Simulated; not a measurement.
# CaO/NaF: band offsets and transmission through a thin layer, part 2 of 5

Wanted: offsets, T(E) and decay with thickness for CaO/NaF. The lead is CaO rock salt(001) and the layer set into it NaF rock salt(001), on a common net of side 3.369 Å (-1.4 % and +1.4 % against typed lattice constants near PBE's). Layer spacings come from each crystal relaxed along the normal on that net, and the joins take the mean spacing. The first steps treat the bulk crystals alone.

PBE DFT, plane waves, PAW files (the session's first sound run).

So far. Step 3 (The bulk crystal and its band edges, strain -0.0136 …): The searched edges give 3.62 eV, as on the mesh.

**4. Relaxing along the normal, strain 0.0137, crystal NaF rock salt(001)**

System of this step: NaF. It takes space group I4/mmm (No. 139, tetragonal). Conventional cell: a = 3.369 Å, b = 3.369 Å, c = 4.655 Å, α = 90.00°, β = 90.00°, γ = 90.00°. Nearest to F lie 6 Na at 2.33 to 2.38 Å. Nearest to Na lie 6 F at 2.33 to 2.38 Å. Farther neighbours and most contacts between anions are not listed.

The crystal is held to the common net and relaxed along the normal.

input.yaml reads:

```yaml
crystal:
  lattice:
    - [3.369, 0.0, 0.0]
    - [0.0, 3.369, 0.0]
    - [0.0, 0.0, 4.6548601559]
  atoms:
    - { symbol: F, position: [0.0, 0.0, 0.0] }
    - { symbol: Na, position: [0.5, 0.5, 0.0] }
    - { symbol: F, position: [0.5, 0.5, 0.5] }
    - { symbol: Na, position: [0.0, 0.0, 0.5] }
kpoints:
  mp_grid: { grid: [8, 8, 6] }
scf:
  occupations: { method: fixed }
  max_iter: 120
hamiltonian:
  xc: pbe
output: {}
relax:
  f_tol: 0.01
  max_steps: 40
  cell: { fix: [a, b, angles] }
```

The run is started by

```bash
dft run input.yaml --threads 4 --pin off --max-ram 10240MiB --backend cpu --events-out ev --progress --plain --runs-dir out
```

Numbers of over 12 decimals in the logs are rounded to 6 here.

Log:

```text
[...]
Crystal: 4 atoms, lattice volume = 52.833 Å³
Basis set: ecut = 420 eV, 1039 PW (Γ), exchange–correlation on 48×48×64 points (8 copies of the dense FFT grid, shifted against one another)
Bands: 20, of which v1, the nominal top of the filled ones, is band 16 counted from 1 (15 counted from 0)
Symmetry: 32 space group operations
[...]
k-points: 60 of 384
[...]
SCF iter   1: F=—  HF=-4594.857350 eV  |F-HF|=—  |Δ(HF+E_count)|=         —  Δρ=5.15e-4  dr2=5.11e-5  ethr=1.77e-3  ⟨swp⟩=4.4  Hψ=4695  notcnv=0  defer=108
[...]
SCF iter   6: F=-4594.856504 eV  HF=-4594.856504 eV  |F-HF|=3.09e-10  |Δ(HF+E_count)|=   6.01e-9  Δρ=2.27e-6  dr2=9.18e-10  ethr=7.18e-11  ⟨swp⟩=1.9  Hψ=3601  notcnv=0
SCF 1 converged in 6 iterations: F = -4594.856504 eV  dr2 = 9.18e-10
[...]
relax step   1: F+E_penalty+E_count = -4594.85650407 eV  Δ(F+E_penalty+E_count) = +0.000e0 eV  max|allowed force component| = 1.158e-29 eV/Å  Δτ_max = 0.0000 Å  P = -0.668 GPa  Ω = 52.833 Å³  fix = [a, b, alpha, beta, gamma]  reactions: a -1.170, b -1.170 GPa  (6 SCF iters, dr2 threshold 1.00e-7 eV, accepted)
Crystal: 4 atoms, lattice volume = 52.881 Å³
[...]
SCF iter   1: F=—  HF=-4594.856685 eV  |F-HF|=—  |Δ(HF+E_count)|=         —  Δρ=8.97e-5  dr2=3.07e-6  ethr=8.92e-9  ⟨swp⟩=2.0  Hψ=5353  notcnv=0  defer=8
automatic band count: iteration 1 solves 19 bands in place of 20: the levels show a gap, and the empty bands left out lie too high to hold charge; the band table lists the bands solved (type scf.n_extra_bands for more)
[...]
SCF iter   2: F=—  HF=-4594.856458 eV  |F-HF|=—  |Δ(HF+E_count)|=   2.27e-4  Δρ=4.50e-5  dr2=5.13e-7  ethr=8.92e-9  ⟨swp⟩=2.0  Hψ=2190  notcnv=0  defer=32
SCF iter   3: F=-4594.856458 eV  HF=-4594.856458 eV  |F-HF|=2.29e-8  |Δ(HF+E_count)|=   2.49e-9  Δρ=1.41e-5  dr2=5.45e-8  ethr=8.72e-10  ⟨swp⟩=3.8  Hψ=3507  notcnv=0
SCF 2 converged in 3 iterations: F = -4594.856458 eV  dr2 = 5.45e-8
relax step   2: F+E_penalty+E_count = -4594.85645834 eV  Δ(F+E_penalty+E_count) = +4.573e-5 eV  max|allowed force component| = 1.219e-29 eV/Å  Δτ_max = 0.0000 Å  P = -0.716 GPa  Ω = 52.881 Å³  energy of the carried Pulay correction = -1.309e-4 eV  fix = [a, b, alpha, beta, gamma]  reactions: a -1.193, b -1.193 GPa  (3 SCF iters, dr2 threshold 2.79e-7 eV, accepted)
Crystal: 4 atoms, lattice volume = 52.996 Å³
[...]
SCF iter   4: F=-4594.856232 eV  HF=-4594.856232 eV  |F-HF|=2.44e-8  |Δ(HF+E_count)|=   5.93e-8  Δρ=1.41e-5  dr2=6.04e-8  ethr=4.34e-10  ⟨swp⟩=3.0  Hψ=4101  notcnv=0
SCF 3 converged in 4 iterations: F = -4594.856232 eV  dr2 = 6.04e-8
relax step   3: F+E_penalty+E_count = -4594.85623197 eV  Δ(F+E_penalty+E_count) = +2.264e-4 eV  max|allowed force component| = 4.856e-30 eV/Å  Δτ_max = 0.0000 Å  P = -0.827 GPa  Ω = 52.996 Å³  energy of the carried Pulay correction = -4.436e-4 eV  fix = [a, b, alpha, beta, gamma]  reactions: a -1.244, b -1.244 GPa  (4 SCF iters, dr2 threshold 1.39e-7 eV, accepted)
[...]
SCF iter   6: F=-4594.856670 eV  HF=-4594.856670 eV  |F-HF|=6.18e-11  |Δ(HF+E_count)|=   1.67e-9  Δρ=2.23e-7  dr2=8.15e-12  ethr=1.00e-12  ⟨swp⟩=4.0  Hψ=3690  notcnv=0
SCF 4 converged in 6 iterations: F = -4594.856670 eV  dr2 = 8.15e-12
relax step   4: F+E_penalty+E_count = -4594.85666982 eV  Δ(F+E_penalty+E_count) = -4.378e-4 eV  max|allowed force component| = 2.601e-30 eV/Å  Δτ_max = 0.0000 Å  P = -0.810 GPa  Ω = 52.996 Å³  fix = [a, b, alpha, beta, gamma]  reactions: a -1.234, b -1.234 GPa  stress off target by 3.89e-2 GPa on what of the cell is left free  SCF on the basis re-selected at this cell (its energy is not comparable with the rows above)  (6 SCF iters)
basis re-selected at this cell: Δ(F+E_penalty+E_count) = -4.378e-4 eV, ΔP = +0.018 GPa vs the last step (what re-selecting the basis moved, of the pressure what is left beyond the Pulay correction that the steps carried, after the strain that the cell walked since its last selection, with what the two solves' SCF thresholds leave and, on support functions, any second-order correction that the steps lacked; it is no m [...]
SCF converged after 6 iterations
Free energy (F): -4594.856670 eV
[...]
Internal energy: -4594.856670 eV  (E = F + TS)
E sigma→0 (E₀):  -4594.856670 eV
Fermi energy:    0.571216 eV
[...]
--- Stress (GPa, compression-positive) ---
       -1.234086      -0.000000       0.000000
       -0.000000      -1.234086       0.000000
        0.000000       0.000000       0.038949
  P = ⅓ Tr σ = -0.8097 GPa (-8.097 kbar)
--- Relaxed structure (3 steps of the walk, 3 accepted, 1 SCFs on fresh bases) ---
[...]
cell:  # Å, volume = 52.9958 Å³
    - [3.369, 0, 0.0]
    - [0, 3.369, 0.0]
    - [0.0, 0.0, 4.669170]
  atoms:
    - { symbol: F, position: [0, 0, 0.0] }
    - { symbol: Na, position: [0.5, 0.5, 0.0] }
    - { symbol: F, position: [0.5, 0.5, 0.5] }
    - { symbol: Na, position: [0, 0, 0.5] }
```

It took 1.9 s on 4 threads of Arm Neoverse V2, shared host; peak memory 0.35 GiB; 6.6 s of CPU time.

The steps of the relaxation:

| step | energy less that of the first step (eV) | largest force component (eV/Å) | pressure (GPa) | volume (Å³) |
| --- | --- | --- | --- | --- |
| 1 | 0.0000 | 0.0000 | -0.67 | 52.83 |
| 2 | 0.0000 | 0.0000 | -0.72 | 52.88 |
| 3 | 0.0003 | 0.0000 | -0.83 | 53.00 |
| 4* | -0.0002 | 0.0000 | -0.81 | 53.00 |

Relaxation steps marked * repeat the geometry before them on a plane-wave basis chosen anew for their cell, so energy and pressure can jump there.

The run keeps the 32 symmetry operations that it works with, so distortions that break them were not tested.

| conventional cell, symmetrised | before | after | change |
| --- | --- | --- | --- |
| a (Å) | 3.369 | 3.369 | +0.0 % |
| b (Å) | 3.369 | 3.369 | +0.0 % |
| c (Å) | 4.655 | 4.669 | +0.3 % |
| volume (Å³/atom) | 13.21 | 13.25 | +0.3 % |

The relaxed structure:

```xyz
4
Lattice="3.3690 0.0000 0.0000 0.0000 3.3690 0.0000 0.0000 0.0000 4.6692" Properties=species:S:1:pos:R:3 pbc="T T T"
F     0.0000    0.0000    0.0000
Na    1.6845    1.6845    0.0000
F     1.6845    1.6845    2.3346
Na    0.0000    0.0000    2.3346
```

Numbers from this step:

```
free energy  : -4594.8567 eV
Fermi energy : 0.5712 eV
pressure     : -0.8097 GPa
```

The cell grew by 0.3 % in volume.

**5. The bulk crystal and its band edges, strain 0.0137, crystal NaF rock salt(001)**

The band edges of the next crystal.

Edit input.yaml of step 4 so:

```diff
@@ -4,3 +4,3 @@
     - [0.0, 3.369, 0.0]
-    - [0.0, 0.0, 4.6548601559]
+    - [0.0, 0.0, 4.6691696358]
   atoms:
@@ -12,2 +12,3 @@
   mp_grid: { grid: [8, 8, 6] }
+  band_path: { path: [VBM, CBM], npoints: 24 }
 scf:
@@ -17,6 +18,7 @@
   xc: pbe
-output: {}
-relax:
-  f_tol: 0.01
-  max_steps: 40
-  cell: { fix: [a, b, angles] }
+output:
+  eigenvalues: true
+checkpoint:
+  write: NaF.run
+  compress: false
+  write_wavefunctions: false
```

Log:

```text
[...]
Crystal: 4 atoms, lattice volume = 52.996 Å³
Basis set: ecut = 420 eV, 1039 PW (Γ)
Bands: 20, of which v1, the nominal top of the filled ones, is band 16 counted from 1 (15 counted from 0)
Symmetry: 32 space group operations
[...]
k-points: 60 of 384
[...]
SCF iter   1: F=—  HF=-4594.857533 eV  |F-HF|=—  |Δ(HF+E_count)|=         —  Δρ=5.14e-4  dr2=5.16e-5  ethr=1.77e-3  ⟨swp⟩=4.4  Hψ=4693  notcnv=0  defer=111
[...]
SCF iter   6: F=-4594.856902 eV  HF=-4594.856902 eV  |F-HF|=1.20e-10  |Δ(HF+E_count)|=   5.45e-9  Δρ=1.68e-6  dr2=4.84e-10  ethr=4.73e-11  ⟨swp⟩=4.1  Hψ=4772  notcnv=0
SCF 1 converged in 6 iterations: F = -4594.856902 eV  dr2 = 4.84e-10
[...]
SCF converged after 6 iterations
Free energy (F): -4594.856902 eV
[...]
Internal energy: -4594.856902 eV  (E = F + TS)
E sigma→0 (E₀):  -4594.856902 eV
Fermi energy:    0.570997 eV
[...]
--- Band table (eV; the first three rows and the last of 60) ---
  k-point 0: bands = [... 12 lower, 0.1755, 0.5652, 0.5710, 0.5710, 6.5551, 13.3911, 13.5416, 13.6424]
  k-point 1: bands = [... 12 lower, 0.1996, 0.4106, 0.5419, 0.5419, 6.8776, 11.8602, 13.7292, 15.2898]
  k-point 2: bands = [... 12 lower, 0.2674, 0.2674, 0.4645, 0.4645, 7.7309, 10.3215, 14.2909, 16.5027]
  k-point 59: bands = [... 12 lower, -0.2268, -0.2268, 0.0291, 0.0291, 13.3401, 13.3401, 13.3401, 13.3401]
```

The job ended after 1.2 s (4 threads; peak memory 0.32 GiB; 4.1 s of CPU time).

This step gave:

```
free energy         : -4594.8569 eV
Fermi energy        : 0.5710 eV
gap on the k-mesh   : 5.984 eV
gap on path         : 5.984 eV, by band count; negative where bands overlap
edge places on path : 0, 0 1/A along the path
```

Levels at VBM (eV): -1.16, -0.40, -0.40, -0.01, 0.00, 0.00, 5.98.

The searched edges give 5.98 eV, as on the mesh.

**6. T(E) of the stack, stack CaO 8 / NaF 2, barrier thickness 4.72 Å**

This step: PBE DFT, plane waves, PAW files; ballistic transmission by layer matching, the first crystal as both leads.

System of this step: CaO (8) / NaF (2). The cell holds 20 atoms: 8 O, 8 Ca, 2 F and 2 Na. Its edges and angles: a = 3.369 Å, b = 3.369 Å, c = 24.155 Å, α = 90.0°, β = 90.0°, γ = 90.0°. Regions: 0: CaO, 16 atoms (8 O and 8 Ca); 1: NaF, 4 atoms (2 F and 2 Na). The structure's axis is c.

The layer is set into the first crystal, whose middle serves as both leads. T(E) is solved over a window about the lead's gap, at the wavevectors (0, 0) and (0.5, 0.5).

input.yaml reads:

```yaml
crystal:
  lattice:
    - [3.369, 0.0, 0.0]
    - [0.0, 3.369, 0.0]
    - [0.0, 0.0, 24.1546527614]
  atoms:
    - { symbol: O, position: [0.0, 0.0, 0.0] }
    - { symbol: Ca, position: [0.5, 0.5, 0.0] }
    - { symbol: O, position: [0.5, 0.5, 0.1008371105] }
    - { symbol: Ca, position: [0.0, 0.0, 0.1008371105] }
    - { symbol: O, position: [0.0, 0.0, 0.2016742211] }
    - { symbol: Ca, position: [0.5, 0.5, 0.2016742211] }
    - { symbol: O, position: [0.5, 0.5, 0.3025113316] }
    - { symbol: Ca, position: [0.0, 0.0, 0.3025113316] }
    - { symbol: O, position: [0.0, 0.0, 0.4033484422] }
    - { symbol: Ca, position: [0.5, 0.5, 0.4033484422] }
    - { symbol: O, position: [0.5, 0.5, 0.5041855527] }
    - { symbol: Ca, position: [0.0, 0.0, 0.5041855527] }
    - { symbol: O, position: [0.0, 0.0, 0.6050226633] }
    - { symbol: Ca, position: [0.5, 0.5, 0.6050226633] }
    - { symbol: O, position: [0.5, 0.5, 0.7058597738] }
    - { symbol: Ca, position: [0.0, 0.0, 0.7058597738] }
    - { symbol: F, position: [0.0, 0.0, 0.804604108] }
    - { symbol: Na, position: [0.5, 0.5, 0.804604108] }
    - { symbol: F, position: [0.5, 0.5, 0.9012556658] }
    - { symbol: Na, position: [0.0, 0.0, 0.9012556658] }
kpoints:
  mp_grid: { grid: [8, 8, 1] }
scf:
  occupations: { method: fixed }
  max_iter: 120
hamiltonian:
  xc: pbe
output:
  eigenvalues: true
  transmission:
    leads: [[6, 8]]
    kpoints: [[0.0, 0.0], [0.5, 0.5]]
    e_range: [-1.5, 5.6]
    de: 0.09
  write_potential: true
  write_density: true
  volumetric_format: npy
```

Log:

```text
[...]
Crystal: 20 atoms, lattice volume = 274.159 Å³
Basis set: ecut = 420 eV, 5369 PW (Γ)
Bands: 100, of which v1, the nominal top of the filled ones, is band 80 counted from 1 (79 counted from 0)
Symmetry: 16 space group operations
[...]
k-points: 15 of 64
[...]
SCF iter   1: F=—  HF=-23696.399346 eV  |F-HF|=—  |Δ(HF+E_count)|=         —  Δρ=8.84e-4  dr2=1.23e-2  ethr=1.77e-3  ⟨swp⟩=5.3  Hψ=5540  notcnv=0  defer=253
[...]
SCF iter   8: F=-23696.397634 eV  HF=-23696.397634 eV  |F-HF|=7.54e-8  |Δ(HF+E_count)|=   1.18e-7  Δρ=6.40e-6  dr2=9.29e-8  ethr=6.25e-11  ⟨swp⟩=18.5  Hψ=8179  notcnv=0
SCF 1 converged in 8 iterations: F = -23696.397634 eV  dr2 = 9.29e-8
[...]
transmission: 8 of 80 steps passed
transmission: 16 of 80 steps passed
[...]
transmission: 80 of 80 steps passed
SCF converged after 8 iterations
Free energy (F): -23696.397634 eV
[...]
Internal energy: -23696.397634 eV  (E = F + TS)
E sigma→0 (E₀):  -23696.397634 eV
Fermi energy:    7.005188 eV
[...]
--- Band table (eV; the first three rows and the last of 15) ---
  k-point 0: bands = [... 76 lower, 6.9831, 6.9831, 7.0052, 7.0052, 10.5880, 10.7378, 10.8962, 11.1454, ... 16 higher]
  k-point 1: bands = [... 76 lower, 6.7422, 6.7909, 6.8067, 6.8236, 10.9008, 11.1764, 11.3228, 11.5519, ... 16 higher]
  k-point 2: bands = [... 76 lower, 6.4030, 6.4208, 6.4282, 6.5868, 11.6823, 12.2436, 12.3616, 12.5421, ... 16 higher]
  k-point 14: bands = [... 76 lower, 6.5360, 6.5360, 6.5788, 6.5788, 10.7663, 10.7663, 11.1910, 11.1910, ... 16 higher]
--- Transmission ---
  basis      : 97 plane waves across, 40 finite elements along
  points     : 2, as listed
  energies   : 79 from -1.500000 to 5.520000 eV about the Fermi level, 0.090000 eV apart; the leads are filled to 1.791411 eV, and channels, transmission and decay are at 1.830000 eV
  crystal 0  : O1Ca1, at the sites [6, 8], period 2.4357 Å, over 19.49 Å; its Hamiltonian steps by up to 1.0 meV
    offset         : up to 0.0000 Å between an atom of the period and one for which it stands
    channels       : 0.000000e0 a spin
    conductance    : none, the energies end too early or step too widely for 300 K: set another output.transmission.e_range or a lower de, or, where they end at an eighth of basis.ecutwfc, a higher one
    slowest decay  : 0.2988 /Å at (0.0000, 0.0000)
  junction   : crystal 0 to crystal 0, 8.75 to 30.47 Å
    transmission   : 0.000000e0 a spin
[...]
```

Wall time 9.3 s (4 threads); peak memory 0.95 GiB.

Numbers from this step:

```yaml
free_energy: -23696.3976 eV
fermi_energy: 7.005 eV
gap_on_the_k_mesh: 3.583 eV
potential_step_in_the_lower_lead: 1 meV
slowest_decay_in_the_lead_at_its_filling_level: 0.2988 Å⁻¹
```

One spin. Table of transmission, mean over the listed wavevectors by energy, zero at the highest filled level on the SCF mesh:

energy (eV), transmission, mean over the listed wavevectors and a bar:
```
    -1.50      0.004 
    -1.32      0.014 #
    -1.14      0.021 #
    -0.96      0.024 #
    -0.78      0.024 #
    -0.51      0.020 #
    -0.33      0.012 #
    -0.15      0.004 
     0.03      0.000 
     0.21      0.000 
     0.39      0.000 
     0.57      0.000 
     0.75      0.000 
     0.93      0.000 
     1.20      0.000 
     1.38      0.000 
     1.56      0.000 
     1.74      0.000 
     1.92      0.000 
     2.10      0.000 
     2.28      0.000 
     2.46      0.000 
     2.64      0.000 
     2.82      0.000 
     3.09      0.000 
     3.27      0.000 
     3.45      0.000 
     3.63      0.000 
     3.81      0.000 
     3.99      0.000 
     4.17      0.000 
     4.35      0.000 
     4.53      0.000 
     4.80      0.446 ###########################
     4.98      0.500 ##############################
     5.16      0.492 ##############################
     5.34      0.482 #############################
     5.52      0.475 ############################
```

Lower lead, k parallel (0, 0); values up to 1.5 1/Å, a degenerate pair printed once or twice; energies at which all values exceed this have no row. The Im kz of the slowest decaying states by energy, zero at the highest filled level on the SCF mesh:

| energy (eV) | decay 1 (Å⁻¹) | decay 2 (Å⁻¹) | decay 3 (Å⁻¹) | decay 4 (Å⁻¹) |
| --- | --- | --- | --- | --- |
| -1.500 | 0.935 | 1.29 | - | - |
| -0.960 | 0.328 | 0.791 | 1.23 | - |
| -0.510 | 0.421 | 0.552 | 1.17 | 1.50 |
| 0.030 | 0.0892 | 0.168 | 0.487 | 0.806 |
| 0.480 | 0.203 | 0.488 | 0.523 | 0.921 |
| 1.020 | 0.261 | 0.554 | 0.589 | 0.951 |
| 1.470 | 0.287 | 0.573 | 0.623 | 0.872 |
| 2.010 | 0.302 | 0.589 | 0.637 | 0.765 |
| 2.460 | 0.303 | 0.598 | 0.634 | 0.659 |
| 3.000 | 0.293 | 0.497 | 0.604 | 0.617 |
| 3.540 | 0.228 | 0.266 | 0.589 | 0.605 |
| 3.990 | 0.226 | 0.555 | 0.604 | 0.914 |
| 4.530 | 0.127 | 0.503 | 0.598 | 0.819 |
| 4.980 | 0.445 | 0.590 | 0.733 | 1.06 |
| 5.520 | 0.352 | 0.577 | 0.624 | 1.05 |

Lower lead, k parallel (0, 0). The Re kz of states that move upwards by energy, zero at the highest filled level on the SCF mesh:

| energy (eV) | channel 1 (Å⁻¹) | channel 2 (Å⁻¹) | channel 3 (Å⁻¹) |
| --- | --- | --- | --- |
| -1.5000 | -0.534 | 1.10 | - |
| -1.2300 | -0.433 | - | - |
| -0.9600 | -0.351 | - | - |
| -0.7800 | -0.300 | - | - |
| -0.5100 | -0.224 | - | - |
| -0.2400 | -0.557 | -0.557 | -0.134 |
| 0.0300 | - | - | - |
| 0.2100 | - | - | - |
| 0.4800 | - | - | - |
| 0.7500 | - | - | - |
| 1.0200 | - | - | - |
| 1.2900 | - | - | - |
| 1.4700 | - | - | - |
| 1.7400 | - | - | - |
| 2.0100 | - | - | - |
| 2.2800 | - | - | - |
| 2.4600 | - | - | - |
| 2.7300 | - | - | - |
| 3.0000 | - | - | - |
| 3.2700 | - | - | - |
| 3.5400 | - | - | - |
| 3.7200 | -1.16 | - | - |
| 3.9900 | -0.943 | - | - |
| 4.2600 | -0.811 | - | - |
| 4.5300 | -0.703 | - | - |
| 4.7100 | -0.638 | - | - |
| 4.9800 | -0.546 | 0.160 | - |
| 5.2500 | -0.457 | 0.241 | - |
| 5.5200 | -0.364 | 0.314 | - |

Lower lead, k parallel (0.5, 0.5); values up to 1.5 1/Å, a degenerate pair printed once or twice; energies at which all values exceed this have no row. Table of Im kz of the slowest decaying states by energy, zero at the highest filled level on the SCF mesh:

| energy (eV) | decay 1 (Å⁻¹) | decay 2 (Å⁻¹) | decay 3 (Å⁻¹) |
| --- | --- | --- | --- |
| -1.5000 | 0.220 | 0.667 | - |
| -1.2300 | 0.798 | - | - |
| -0.9600 | 0.931 | - | - |
| -0.7800 | 0.980 | - | - |
| -0.5100 | 1.03 | - | - |
| -0.2400 | 0.182 | 0.203 | 1.07 |
| 0.0300 | 0.266 | 0.306 | 1.10 |
| 0.2100 | 0.303 | 0.344 | 1.11 |
| 0.4800 | 0.344 | 0.379 | 1.13 |
| 0.7500 | 0.376 | 0.398 | 1.15 |
| 1.0200 | 0.400 | 0.406 | 1.16 |
| 1.2900 | 0.406 | 0.419 | 1.17 |
| 1.4700 | 0.402 | 0.430 | 1.18 |
| 1.7400 | 0.391 | 0.444 | 1.18 |
| 2.0100 | 0.375 | 0.454 | 1.19 |
| 2.2800 | 0.352 | 0.463 | 1.19 |
| 2.4600 | 0.333 | 0.467 | 1.19 |
| 2.7300 | 0.299 | 0.472 | 1.20 |
| 3.0000 | 0.255 | 0.476 | 1.20 |
| 3.2700 | 0.195 | 0.478 | 1.20 |
| 3.5400 | 0.0901 | 0.478 | 1.20 |
| 3.7200 | 0.477 | 1.19 | - |
| 3.9900 | 0.475 | 1.19 | - |
| 4.2600 | 0.472 | 1.19 | 1.50 |
| 4.5300 | 0.467 | 1.19 | 1.46 |
| 4.7100 | 0.463 | 1.18 | 1.44 |
| 4.9800 | 0.456 | 1.18 | 1.41 |
| 5.2500 | 0.447 | 1.17 | 1.37 |
| 5.5200 | 0.437 | 1.17 | 1.33 |

At the listed wavevectors the lead's channels close after -0.06 eV and open again at +3.63 eV (grid energies). At +3.83 eV, 0.2 eV over the upper of these grid energies, the mean transmission is 1.2e-4, and at -0.26 eV it is 0.0092. In the worse lead the potential repeats within 1 meV, which the program lets pass.

(Continued in part 3 of 5.)

[Logs are printed without paths, hosts, clocks, repeated set-up lines and the standing remarks that a program may print on its own settings, such as how far it seeks lower states.]

[Hosts, paths, dates, database ids (printed as entryN), source tags and the programs' standing remarks are cut or masked in the printed files.]
